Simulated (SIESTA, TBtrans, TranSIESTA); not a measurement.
# Transport through 2 layers of Rh in Fe(100), on the host's in-plane sites, part 2 of 4

How much does the conductance of 2 layers of Rh in Fe(100), on the host's in-plane sites change when one lead's moments are turned? The current runs along the third cell vector; the first and last atoms are layers of the leads.

SIESTA 5.4.2, TranSIESTA 5.4.2 and TBtrans 5.4.2; PBE, numerical atomic orbitals (SZP), PseudoDojo norm-conserving files converted to PSML; Green functions with half-infinite leads (the session's first sound run).

So far. Step 2 (One principal layer of the lead): SIESTA lists orbital radii in bohr. The longest on the lead's atoms, 6.58 bohr, is 3.48 Å, so two such orbitals overlap up to 6.96 Å; the nearest atoms of layers two apart are 10.11 Å apart. The projectors of the pseudopotentials let the Hamiltonian reach a little farther than the overlap.

## (3) Self-consistent junction, 0 V, case parallel

This step: PBE, numerical atomic orbitals (SZP), PseudoDojo norm-conserving files converted to PSML; open system by non-equilibrium Green functions (TranSIESTA 5.4.2).

Now the junction itself. A periodic cycle gives a start, then the density is found from Green functions with open boundaries, summed on a complex contour that starts below the deepest valence shell.

Input file DEV.fdf:

```
SystemLabel DEV
NumberOfAtoms 18
NumberOfSpecies 2
%block ChemicalSpeciesLabel
  1 26 Fe
  2 45 Rh
%endblock ChemicalSpeciesLabel
LatticeConstant 1.0 Ang
%block LatticeVectors
  2.830000 0.000000 0.000000
  0.000000 2.830000 0.000000
  0.000000 0.000000 26.147466
%endblock LatticeVectors
AtomicCoordinatesFormat Ang
%block AtomicCoordinatesAndAtomicSpecies
  0.000000 0.000000 0.707500 1
  1.415000 1.415000 2.122500 1
  0.000000 0.000000 3.537500 1
  1.415000 1.415000 4.952500 1
  0.000000 0.000000 6.367500 1
  1.415000 1.415000 7.782500 1
  0.000000 0.000000 9.197500 1
  1.415000 1.415000 10.612500 1
  0.000000 0.000000 12.196866 2
  1.415000 1.415000 13.950599 2
  0.000000 0.000000 15.534966 1
  1.415000 1.415000 16.949966 1
  0.000000 0.000000 18.364966 1
  1.415000 1.415000 19.779966 1
  0.000000 0.000000 21.194966 1
  1.415000 1.415000 22.609966 1
  0.000000 0.000000 24.024966 1
  1.415000 1.415000 25.439966 1
%endblock AtomicCoordinatesAndAtomicSpecies
%block DM.InitSpin
  1 2.50
  2 2.50
  3 2.50
  4 2.50
  5 2.50
  6 2.50
  7 2.50
  8 2.50
  11 2.50
  12 2.50
  13 2.50
  14 2.50
  15 2.50
  16 2.50
  17 2.50
  18 2.50
%endblock DM.InitSpin
XC.Functional GGA
XC.Authors PBE
PAO.BasisSize SZP
PAO.EnergyShift 0.01 Ry
PAO.SplitNorm 0.15
Mesh.Cutoff 300 Ry
ElectronicTemperature 300 K
Spin polarized
MaxSCFIterations 200
SCF.MustConverge true
SCF.DM.Tolerance 0.002
SCF.H.Tolerance 0.03 eV
TS.SCF.DM.Tolerance 0.0001
TS.SCF.H.Tolerance 2.205e-04 Ry
SCF.Mixer.Method Pulay
SCF.Mixer.Weight 0.05
SCF.Mixer.History 10
WriteMullikenPop 1
%block kgrid.MonkhorstPack
  10 0 0 0.0
  0 10 0 0.0
  0 0 2 0.0
%endblock kgrid.MonkhorstPack
%block TS.Elecs
  Left
  Right
%endblock TS.Elecs
%block TS.Elec.Left
  HS ELEC.TSHS
  DM-init bulk
  chemical-potential Left
  semi-inf-direction -A3
  electrode-position 1
  bulk true
  Eta 0.0001 eV
  Out-of-core true
  tbt.Out-of-core false
%endblock TS.Elec.Left
%block TS.Elec.Right
  HS ELEC.TSHS
  DM-init bulk
  chemical-potential Right
  semi-inf-direction +A3
  electrode-position end -1
  bulk true
  Eta 0.0001 eV
  Out-of-core true
  tbt.Out-of-core false
%endblock TS.Elec.Right
%block TS.ChemPots
  Left
  Right
%endblock TS.ChemPots
%block TS.ChemPot.Left
  mu V/2
  contour.eq
    begin
      C-Left
      T-Left
    end
%endblock TS.ChemPot.Left
%block TS.Contour.C-Left
  part circle
  from -110.0 eV + V/2 to -10 kT + V/2
  points 40
  method g-legendre
%endblock TS.Contour.C-Left
%block TS.Contour.T-Left
  part tail
  from prev to inf
  points 10
  method g-fermi
%endblock TS.Contour.T-Left
%block TS.ChemPot.Right
  mu -V/2
  contour.eq
    begin
      C-Right
      T-Right
    end
%endblock TS.ChemPot.Right
%block TS.Contour.C-Right
  part circle
  from -110.0 eV - V/2 to -10 kT - V/2
  points 40
  method g-legendre
%endblock TS.Contour.C-Right
%block TS.Contour.T-Right
  part tail
  from prev to inf
  points 10
  method g-fermi
%endblock TS.Contour.T-Right
TS.Elecs.Neglect.Principal true
TS.Contours.Eq.Pole 2.5 eV
%block TS.Contours.nEq
  neq
%endblock TS.Contours.nEq
%block TS.Contour.nEq.neq
  part line
  from -|V|/2 - 5 kT to |V|/2 + 5 kT
  delta 0.02 eV
  method mid-rule
%endblock TS.Contour.nEq.neq
Diag.ParallelOverK true
SaveElectrostaticPotential true
DM.UseSaveDM true
SolutionMethod transiesta
TS.Voltage 0 eV
TS.SCF.dQ.Converge false
TS.Contours.nEq.Eta 0.005 eV
```

Launch:

```
$ OMP_NUM_THREADS=1 mpirun -n 4 siesta DEV.fdf > parallel.scf0.out
```

Log:

```text
[set-up: chosen lines alone; mixer, timer, moment and ruler lines and repeats of a warning are left out throughout]
                           *  WELCOME TO SIESTA  *
reinit: Reading from file DEV.fdf
reinit: System Label: DEV
Semicore shell(s) with  8 electrons included in the valence for Fe
Semicore shell(s) with  8 electrons included in the valence for Rh
# WARNING: This information might be incomplete!
siesta: System type = bulk
initatomlists: Number of atoms, orbitals, and projectors:     18   234   324
redata: Spin configuration                          = collinear
redata: Mesh Cutoff                                 =   300.0000 Ry
redata: Max. number of SCF Iter                     =      200
Total number of electrons:   290.000000
siesta: k-grid: Number of k-points = 116
Electrode: Left has very few k-points in the semi-infinite direction, at least 20 is recommended.
ts: Voltage                                         =    0.0000 Volts
ts: Electronic temperature                          =  300.000000 K
ts: Solution method                                 =    BTD
ts:           >> Electrodes <<
ts: >> Left
ts:   Semi-infinite direction for electrode         = negative wrt. E3
ts:   Chemical shift                                =    0.000000 eV
ts:   Electronic temperature                        =  300.000000 K
ts:   Bulk H, S in electrode region                 =    T
ts: >> Right
ts:   Semi-infinite direction for electrode         = positive wrt. E3
ts:   Chemical shift                                =    0.000000 eV
ts:   Electronic temperature                        =  300.000000 K
ts:   Bulk H, S in electrode region                 =    T
ts:            >> Residual contour <<
ts:    Number of poles                              =   16
ts:          >> Equilibrium contour <<
 Left principal cell is perfect!
 Right principal cell is perfect!
Attempting to read DM, EDM from TSDE file... Failed...
Attempting to read DM from file... Failed...
transiesta: Initialization run using siesta
InitMesh: MESH = 30 x 30 x 288 = 259200
InitMesh: Mesh cutoff (required, used) =   300.000   310.579 Ry
[...]
iscf     Eharris(eV)        E_KS(eV)     FreeEng(eV)     dDmax    Ef(eV) dHmax(eV)
   scf:    1   -59937.503968   -60618.288296   -60618.318924  0.912497 -1.891962260.974622
   scf:    2    19728.478701   -35522.938635   -35522.991662  0.795831 -5.417821**********
   scf:    3   -63675.373169   -59832.681578   -59832.740528  0.744173 -1.986874326.637211
   scf:    4   -60906.052794   -60894.608766   -60894.649897  0.358588 -2.396009 46.096860
   scf:    5   -60915.208841   -60914.156954   -60914.197346  0.070853 -2.487096 11.266817
   scf:    6   -60915.151346   -60915.664911   -60915.705291  0.021421 -2.578895 20.210218
   scf:    7   -60930.293407   -60924.193726   -60924.235767  0.065659 -3.724139 15.933185
   scf:    8   -60921.259848   -60923.908826   -60923.950892  0.016120 -3.871265 19.402966
   scf:    9   -60927.218991   -60926.569573   -60926.614813  0.030579 -4.404153  4.000610
   scf:   10   -60926.551155   -60926.693134   -60926.737970  0.008021 -4.362952  4.121991
   scf:   11   -60926.263257   -60926.542150   -60926.586295  0.006490 -4.334399  7.564799
   scf:   12   -60925.680945   -60926.547761   -60926.593048  0.015292 -4.393160  7.008638
[... 40 further cycles ...]
ts-scf:   22   -77542.715971   -77542.783952   -77542.783952  0.001242 -4.336326  0.057364
ts-q:         D        E1        C1        E2        C2         dQ    Qup-Qdn
ts-q:    97.592    95.568     0.422    95.568     0.423  0.491E-02  0.372E+02
ts-scf:   23   -77542.990428   -77542.886229   -77542.886229  0.000439 -4.336326  0.128025
ts-q:    97.593    95.568     0.419    95.568     0.419 -0.198E-02  0.373E+02
ts-scf:   24   -77542.656591   -77542.772957   -77542.772957  0.000537 -4.336326  0.056269
ts-q:    97.597    95.568     0.417    95.568     0.417 -0.146E-02  0.373E+02
ts-scf:   25   -77542.786619   -77542.779665   -77542.779665  0.000769 -4.336326  0.042415
ts-q:    97.603    95.568     0.417    95.568     0.417  0.485E-02  0.373E+02
ts-scf:   26   -77542.981870   -77542.879834   -77542.879834  0.001258 -4.336326  0.126624
ts-q:    97.607    95.568     0.414    95.568     0.414  0.202E-02  0.373E+02
ts-scf:   27   -77542.769871   -77542.825348   -77542.825348  0.000970 -4.336326  0.054128
ts-q:    97.613    95.568     0.409    95.568     0.409 -0.223E-02  0.373E+02
ts-scf:   28   -77542.682283   -77542.754689   -77542.754689  0.001381 -4.336326  0.053817
ts-q:    97.614    95.568     0.409    95.568     0.409 -0.362E-03  0.373E+02
ts-scf:   29   -77542.820893   -77542.787430   -77542.787430  0.000403 -4.336326  0.007367
ts-q:    97.614    95.568     0.410    95.568     0.410  0.380E-03  0.373E+02
ts-scf:   30   -77542.813051   -77542.800099   -77542.800099  0.000186 -4.336326  0.014147
ts-q:    97.615    95.568     0.409    95.568     0.409 -0.180E-03  0.373E+02
ts-scf:   31   -77542.783103   -77542.791708   -77542.791708  0.000329 -4.336326  0.001834
ts-q:    97.617    95.568     0.407    95.568     0.407 -0.121E-02  0.374E+02
ts-scf:   32   -77542.762830   -77542.777476   -77542.777476  0.000364 -4.336326  0.026458
ts-q:    97.617    95.568     0.408    95.568     0.408 -0.160E-03  0.373E+02
ts-scf:   33   -77542.814884   -77542.795977   -77542.795977  0.000071 -4.336326  0.001976
SCF Convergence by DM+H criterion
max |DM_out - DM_in|         :     0.0000710958
max |H_out - H_in|      (eV) :     0.0019761581
     Q(TS) - Q(dev)          :    -0.0001595426
SCF cycle converged after 33 iterations
[...]
siesta: E_KS(eV) =           -60928.1864
[...]
Max    0.993914    constrained
[...]
Max    0.993914    constrained
[...]
transiesta: Charge distribution, target =    290.00000
Total charge                  [Q]  :    163.67461    126.32523    289.99984
Device                        [D]  :     54.42608     43.19078
Left                          [E1] :    54.21633     41.35127
Left                 / device [C1] :     0.30027      0.10741
Right                         [E2] :    54.21633     41.35127
Right                / device [C2] :     0.30027      0.10741
Other                         [O]  :      0.21532      0.21708
Excess charge                [dQ]  : -1.59543E-04
[...]
siesta: Final energy (eV):
siesta:  Band Struct. =  -10329.136308
siesta:       Kinetic =   27374.055469
siesta:       Hartree =   14988.972150
siesta:         Edftu =       0.000000
siesta:       Eso     =       0.000000
siesta:    Ext. field =       0.000000
siesta:         Exch. =   -8313.557553
siesta:         Corr. =    -481.862323
siesta:     Bulk bias =       0.000000
siesta:   Exch.-corr. =   -8795.419876
siesta:  Ion-electron =  -59024.704854
siesta:       Ion-ion =  -35471.089251
siesta:       Ekinion =       0.000000
siesta: D3 dispersion =       0.000000
siesta:         Total =  -60928.186362
ts:         E-dN  =       0.000000
ts:     Band Stru =   -3384.240923
ts:       Kinetic =    8440.153048
ts:      Ion-elec =  -56705.412048
ts:         Total =  -77542.795977
siesta:         Fermi =      -4.336326
siesta: Atomic forces (eV/Ang):
siesta:      1    0.000000    0.000000   -0.005112
siesta:      2    0.000000   -0.000000    0.013192
siesta:      3   -0.000000   -0.000000   -0.001158
siesta:      4   -0.000000    0.000000    0.019162
siesta:      5    0.000000    0.000000   -0.094194
siesta:      6   -0.000000    0.000000    0.098065
siesta:      7    0.000000    0.000000   -0.263666
siesta:      8    0.000000    0.000000    0.080219
siesta:      9   -0.000000   -0.000000   -0.993908
siesta:     10   -0.000000   -0.000000    0.993914
siesta:     11    0.000000    0.000000   -0.080227
siesta:     12    0.000000    0.000000    0.263676
siesta:     13   -0.000000    0.000000   -0.098069
siesta:     14    0.000000    0.000000    0.094192
siesta:     15   -0.000000    0.000000   -0.019164
siesta:     16   -0.000000   -0.000000    0.001156
siesta:     17   -0.000000    0.000000   -0.013194
siesta:     18    0.000000   -0.000000    0.005110
siesta: ----------------------------------------
siesta:    Tot   -0.000000   -0.000000   -0.000005
[...]
WARNING: BASIS_ENTHALPY and BASIS_HARRIS_ENTHALPY files are deprecated. They will be removed in future releases.
[...]
Mulliken Atomic Populations:
Atom #   charge [q] valence [e]      Sz [e]  Species
     1     0.000000   16.000000    2.143884  Fe
     2     0.000000   16.000000    2.143884  Fe
     3    -0.000013   16.000013    2.143856  Fe
     4    -0.000350   16.000350    2.143150  Fe
     5    -0.000876   16.000876    2.166939  Fe
     6     0.013592   15.986408    2.218900  Fe
     7    -0.053542   16.053542    2.523819  Fe
     8     0.280062   15.719938    2.866745  Fe
     9    -0.238792   17.238792    0.323511  Rh
    10    -0.238795   17.238795    0.323510  Rh
    11     0.280066   15.719934    2.866749  Fe
    12    -0.053545   16.053545    2.523819  Fe
    13     0.013592   15.986408    2.218900  Fe
    14    -0.000876   16.000876    2.166939  Fe
    15    -0.000350   16.000350    2.143150  Fe
    16    -0.000013   16.000013    2.143856  Fe
    17    -0.000000   16.000000    2.143884  Fe
    18    -0.000000   16.000000    2.143884  Fe
-------------------------------------------
 Total     0.000160               37.349379
[...]
Job completed
Job completed
```

Run time: 6.9 min. Hardware: 4 MPI ranks of Arm Neoverse V1, shared host; peak memory 0.97 GiB.

This step gave:

- orbitals: 234
- excess charge of the open region: -1.60e-4 e

Mulliken moment by atom:

```
atom  Mulliken moment (μB)
 Fe1                  2.14
 Fe2                  2.14
 Fe3                  2.14
 Fe4                  2.14
 Fe5                  2.17
 Fe6                  2.22
 Fe7                  2.52
 Fe8                  2.87
 Rh9                  0.32
Rh10                  0.32
Fe11                  2.87
Fe12                  2.52
Fe13                  2.22
Fe14                  2.17
Fe15                  2.14
Fe16                  2.14
Fe17                  2.14
Fe18                  2.14
```

The open region is not held to a fixed charge; it ends 1.6e-4 electron under neutrality, which is small.

(Continued in part 3 of 4.)

[Logs are printed without paths, hosts, clocks, repeated set-up lines and the standing remarks that a program may print on its own settings, such as how far it seeks lower states.]

[Hosts, paths, dates, database ids (printed as entryN), source tags and the programs' standing remarks are cut or masked in the printed files.]

[The hand estimate by Mott's formula is printed only where it lies within 25 % of the full integral.]
